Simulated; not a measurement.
# Band gap of Ge5F2 (fluorine-terminated (110) film, 5 layers) from density functionals to GW, part 2 of 2

Which level of theory is worth its cost for the gap of Ge5F2 (fluorine-terminated (110) film, 5 layers)?

Density functionals, hybrids and G0W0, plane waves, PAW. Known limits of the many-body steps: not at the basis limit; coarse mesh for a sheet; no spin-orbit coupling.

So far. Step 2 (PBEsol on the 6×4×1 mesh): The gap is indirect, with the least direct gap 0.015 eV higher. Step 3 (PBEsol+SOC on the 6×4×1 mesh): The gap is that of PBEsol.

## Step 4: HSE06 on the 6×4×1 mesh

The screened hybrid is the usual rung above semilocal functionals: a quarter of exact exchange, cut off beyond a few ångström.

This step: DFT, HSE06, plane waves, PAW; PAW set soft_1.

File input.yaml:

```yaml
crystal:
  lattice:
    - [4.000810168, 0.0, 0.0]
    - [0.0, 5.658, 0.0]
    - [0.0, 0.0, 44.8]
  atoms:
    - { symbol: Ge, position: [0.0, 0.0034739222, 0.4107775823] }
    - { symbol: Ge, position: [0.0, 0.7500228169, 0.4553454924] }
    - { symbol: Ge, position: [0.5, 0.4999771831, 0.4553454924] }
    - { symbol: Ge, position: [0.5, 0.2465260778, 0.4107775823] }
    - { symbol: Ge, position: [0.0, 0.0002228646, 0.5] }
    - { symbol: Ge, position: [0.0, 0.7500228169, 0.5446545076] }
    - { symbol: Ge, position: [0.5, 0.4999771831, 0.5446545076] }
    - { symbol: Ge, position: [0.5, 0.2497771354, 0.5] }
    - { symbol: Ge, position: [0.0, 0.0034739222, 0.5892224177] }
    - { symbol: Ge, position: [0.5, 0.2465260778, 0.5892224177] }
    - { symbol: F, position: [0.0, 0.8185065345, 0.3796490739] }
    - { symbol: F, position: [0.5, 0.4314934655, 0.3796490739] }
    - { symbol: F, position: [0.0, 0.8185065345, 0.6203509261] }
    - { symbol: F, position: [0.5, 0.4314934655, 0.6203509261] }
  periodic: [true, true, false]
kpoints:
  mp_grid: { grid: [6, 4, 1] }
  band_path:
    path:
      - [0.0, 0.0, 0.0]
      - [0.5, 0.0, 0.0]
      - [0.5, 0.5, 0.0]
      - [0.0, 0.5, 0.0]
      - [0.0, 0.1, 0.0]
    npoints: 1
hamiltonian:
  xc: hse06
  pseudopotentials: { kind: paw, paw: { folder: soft_1 } }
scf:
  occupations: { method: fixed }
  n_extra_bands: 8
output:
  eigenvalues: true
```

On the command line:

```console
$ dft run input.yaml --threads 3 --pin off --max-ram 92160MiB --backend cuda --events-out ev --progress --plain --runs-dir out --devices 1 --max-vram 13GiB
```

Numbers of over 12 decimals in the logs are rounded to 6 here.

What it wrote:

```text
[...]
GPUs: using 1 of 1 available (devices: 1).
[...]
davidson cushion auto → on  (no smearing: the cushion is to keep the highest requested band from converging to the state above it; pin scf.eigensolver.cushion to override)
[...]
GPU FFT provider: cuFFT
GPU libraries: cuBLAS 13.8.2, cuFFT 12.4.0, cuSOLVER 12.3.4
Crystal: 14 atoms, lattice volume = 1014.119 Å³
Basis set: ecut = 420 eV, 19939 PW (Γ)
[...]
k-point 0: bands = [... 80 lower, -8.4940, -8.3485, -7.7113, -7.3292, -5.8612, -5.7622, -5.1613, -4.8184, ... 4 higher]
  k-point 1: bands = [... 80 lower, -8.4893, -8.4195, -8.0211, -8.0028, -5.9845, -5.5685, -5.4588, -5.0210, ... 4 higher]
  k-point 2: bands = [... 80 lower, -8.8999, -8.8108, -8.4571, -8.3446, -6.0271, -5.9486, -5.3790, -5.1112, ... 4 higher]
  k-point 11: bands = [... 80 lower, -9.2057, -9.2057, -9.0836, -9.0836, -5.6250, -5.6250, -3.8368, -3.8368, ... 4 higher]
  the weakly bound empty levels are not read free of the cell's end (exact_exchange)
[key lines of the parts left out:]
Free energy (F): -46190.580117 eV
Fermi energy:    -7.329250 eV
```

The job ended after 3.4 min (1 × NVIDIA H100 80GB HBM3 (shared by 6 runs) with 3 threads of AMD EPYC 7R13 (Zen 3), shared host; peak memory 3.9 GiB).

Numbers from this step:

| Property | Result |
| --- | --- |
| gap | 1.302 eV |
| valence top at | Γ |
| conduction bottom at | Y |
| least direct gap | 1.468 eV |
| ionisation potential (top face) | 7.329 eV |
| electron affinity (top face) | 6.027 eV |

The gap stands +0.75 eV against PBEsol, and the conduction bottom moves to (0.000, 0.500, 0.000).

## Step 5: G0W0@PBEsol, 4×4×1 mesh, 1495 empty bands, screening to 75 eV, PAW set soft_1 files

G0W0 replaces the xc potential by the self-energy, built once from these orbitals. Only a window of levels is corrected, while the sums run over the empty bands that the input names. This step takes PAW set soft_1 files.

This step: G0W0 on PBEsol, plane waves, PAW; PAW set soft_1.

input.yaml: that of step 4 with these lines changed.

```diff
@@ -22,18 +22,14 @@
 kpoints:
-  mp_grid: { grid: [6, 4, 1] }
-  band_path:
-    path:
-      - [0.0, 0.0, 0.0]
-      - [0.5, 0.0, 0.0]
-      - [0.5, 0.5, 0.0]
-      - [0.0, 0.5, 0.0]
-      - [0.0, 0.1, 0.0]
-    npoints: 1
+  mp_grid: { grid: [4, 4, 1] }
 hamiltonian:
-  xc: hse06
-  pseudopotentials: { kind: paw, paw: { folder: soft_1 } }
+  xc: pbesol
+  pseudopotentials: { kind: paw, paw: { folder: soft_1 }, xc_functional: pbe }
 scf:
   occupations: { method: fixed }
-  n_extra_bands: 8
-output:
-  eigenvalues: true
+  convergence: { dr2_threshold: 1.0e-10 }
+gw:
+  n_empty_bands: 1495
+  ecut_chi: 75.0
+  qp_bands: [v4, c4]
+  qp_kpoints: band_edges
+  screening: { model: contour_deformation }
```

What it wrote:

```text
GPUs: using 1 of 1 available (devices: 1).
[...]
GPU FFT provider: cuFFT
GPU libraries: cuBLAS 13.8.2, cuFFT 12.4.0, cuSOLVER 12.3.4
Crystal: 14 atoms, lattice volume = 1014.119 Å³
Basis set: ecut = 420 eV, 19939 PW (Γ)
Bands: 101, of which v1, the nominal top of the filled ones, is band 84 counted from 1 (83 counted from 0)
Symmetry: 8 space group operations
[...]
k-points: 9 of 16
[...]
6    88     -5.2658    -7.9672    -3.6491   -11.7843  0.6953    -5.0941    -5.0978  root *
[...]
8    85     -5.7586   -11.1351    -3.3041   -14.7713  0.6916    -5.4065    -5.4265  root
     8    86     -5.7586   -11.1351    -3.3041   -14.7713  0.6916    -5.4065    -5.4265  root
     8    87     -4.0785    -9.8311    -4.0308   -14.2450  0.6758    -3.6640    -3.6955  root
     8    88     -4.0785    -9.8311    -4.0308   -14.2450  0.6758    -3.6640    -3.6955  root
[key lines of the parts left out:]
SCF converged after 13 iterations
Free energy (F): -45735.950281 eV
Fermi energy:    -6.727724 eV
```

Elapsed: 3 min, on 1 × NVIDIA H100 80GB HBM3 (shared by 6 runs) with 3 threads; peak memory 9.7 GiB; 5 min of CPU time.

Numbers from this step:

```yaml
bands_summed: 1579
plane_waves_in_the_screening_matrix: 1437
g0w0_gap_on_the_mesh: 1.140 eV
k_of_the_valence_top: 0, 0, 0
k_of_the_conduction_bottom: 0, -0.5, 0
starting_gap_on_the_mesh: 0.5609 eV
least_direct_g0w0_gap_on_the_computed_points: 1.332 eV
```

The gap on the mesh goes from 0.56 eV to 1.14 eV, a correction of +0.58 eV, though a band edge has moved to another state.

## Step 6: All levels together

Times are wall times on 1 × NVIDIA H100 80GB HBM3 (shared by 6 runs) with 3 threads of AMD EPYC 7R13 (Zen 3), shared host, good to a factor of about two. G0W0 rows are gaps on the mesh, lowered by the amount that the mesh misses the start's edges, a rough step that assumes the same correction there, and left as they are where G0W0 moved an edge. Each GW time includes its own self-consistent start, and the row with a band path holds that path's cost.

```csv
level,mesh,"empty bands, cutoff",gap (eV),least direct gap (eV),time
PBEsol,6×4×1,-,0.55,0.57,12 s
PBEsol+SOC,6×4×1,-,0.55,0.57,14 s
HSE06,6×4×1,-,1.30,1.47,3.4 min
G0W0@PBEsol,4×4×1,"1495, 75 eV",1.14,-,3 min
```

## Step 7: What came out

```
PBEsol           : 0.55 eV
PBEsol+SOC       : 0.55 eV
HSE06            : 1.30 eV
G0W0@PBEsol      : 1.14 eV (1579 bands)
how G0W0 is read : gap on the mesh, lowered by the amount that the mesh misses the start's edges, a rough step that assumes the same correction there
known limits     : not at the basis limit; coarse mesh for a sheet; no spin-orbit coupling
```

What this shows: The lowest rung within 0.25 eV of G0W0@PBEsol is HSE06 (1.30 eV). Of the functionals, HSE06 lies nearest G0W0@PBEsol (+0.16 eV). Spin-orbit coupling changes the PBEsol gap by −0.001 eV; only rows marked SOC hold it. G0W0 puts an edge on another state, which the coupling can shift by another amount. Bands and cutoff are finite, so the gap is not at the basis limit. The miss can reach some tenths of an eV and take either sign; the mesh is an error of its own. In a film the band edges may be surface states, so its gap need not approach the bulk's. At these cutoffs the gaps of films stand short of the band limit, often by tenths of an eV, while the trend with thickness is less touched. The mesh in the plane is coarse for a sheet; gap and any exciton binding can still move on denser ones.

[Paths, hosts, dates, memory and timing lines, banners, echoed tables and standing remarks are left out of the program output.]

[Logs are printed without paths, hosts, clocks, repeated set-up lines and the standing remarks that a program may print on its own settings, such as how far it seeks lower states.]

[Runs of the session that timed out or met a known fault of the program may be left out.]

[Cells called generated may have been cut or substituted from an entry of the Crystallography Open Database or the Materials Project.]

[Hosts, paths, dates, database ids (printed as entryN), source tags and the programs' standing remarks are cut or masked in the printed files.]
